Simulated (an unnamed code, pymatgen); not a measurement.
**What does NaHfAl3 look like in a diffractometer?**

Space group I-4m2 (no. 119), a = 4.0256 Å, c = 12.2193 Å.

| site | atom | x | y | z |
| --- | --- | --- | --- | --- |
| 2a | Hf | 0 | 0 | 0 |
| 2c | Al | 0 | 1/2 | 1/4 |
| 4e | Al | 0 | 0 | 0.4012 |
| 2d | Na | 1/2 | 0 | 1/4 |

A made-up structure: cell and coordinates come from a PBE relaxation of a made-up starting structure.

Give the powder pattern for neutrons of λ = 1.5402 Å, 2θ from 5° to 70° (lines of intensity 1 or more; no thermal factor).

```csv
2θ (°),d (Å),I,hkl
14.482,6.1096,3.8,002
23.239,3.8235,3.2,101
29.203,3.0548,10.4,004
31.206,2.8632,39.5,103
31.393,2.8465,11.8,110
34.730,2.5802,100.0,112
43.263,2.0890,49.5,105
43.405,2.0826,5.4,114
44.437,2.0365,1.5,006
44.990,2.0128,51.0,200
47.510,1.9117,1.6,202
51.237,1.7811,1.5,211
54.540,1.6808,13.7,204
55.414,1.6563,12.5,116
55.768,1.6466,28.5,213
57.482,1.6015,15.1,107
60.555,1.5274,9.1,008
64.186,1.4495,52.3,215
65.086,1.4316,3.2,206
65.514,1.4233,28.0,220
```

The strongest lines are 112 at 34.73°, 215 at 64.19° and 200 at 44.99°. These are simulated lines (pymatgen; kinematic powder neutron diffraction, constant wavelength, bound coherent scattering lengths of natural elements, Lorentz factor 1/(sin² θ cos θ), nuclear scattering alone).

Intensity goes as |F|² × multiplicity × Lorentz factor, with F = Σ b exp(−B s²) × Σ exp 2πi(hx + ky + lz) over the elements, s = sin θ/λ (b in fm):

| hkl | s (Å⁻¹) | Hf: b·T × phase sum | Al: b·T × phase sum | Na: b·T × phase sum | abs F | m | L | I |
| --- | --- | --- | --- | --- | --- | --- | --- | --- |
| 112 | 0.194 | 7.70 × (2.00) | 3.45 × (3.30) | 3.63 × (2.00) | 34.0 | 8 | 11.8 | 100.0 |
| 105 | 0.239 | 7.70 × (2.00) | 3.45 × (4.00+2.00i) | 3.63 × (0.00-2.00i) | 29.2 | 8 | 7.9 | 49.5 |
| 200 | 0.248 | 7.70 × (2.00) | 3.45 × (6.00) | 3.63 × (2.00) | 43.4 | 4 | 7.4 | 51.0 |

For 112, |F| is 78 % of what all atoms in phase would give; for 105 it is 67 %.

What the underlying runs cost (NaHfAl3), all on 4 threads of Arm Neoverse V1, shared host:

| program | run | level | atoms | k-mesh | cutoff | wall time |
| --- | --- | --- | --- | --- | --- | --- |
| pymatgen | neutron powder pattern | – | – | – | – | 1.6 s |
| unnamed code | cell relaxation | PBE | 5 | 9×9×9 | 420 eV | 54 s |

[Logs are printed without paths, hosts, clocks, repeated set-up lines and the standing remarks that a program may print on its own settings, such as how far it seeks lower states.]

[A formula made up here can match a known compound.]
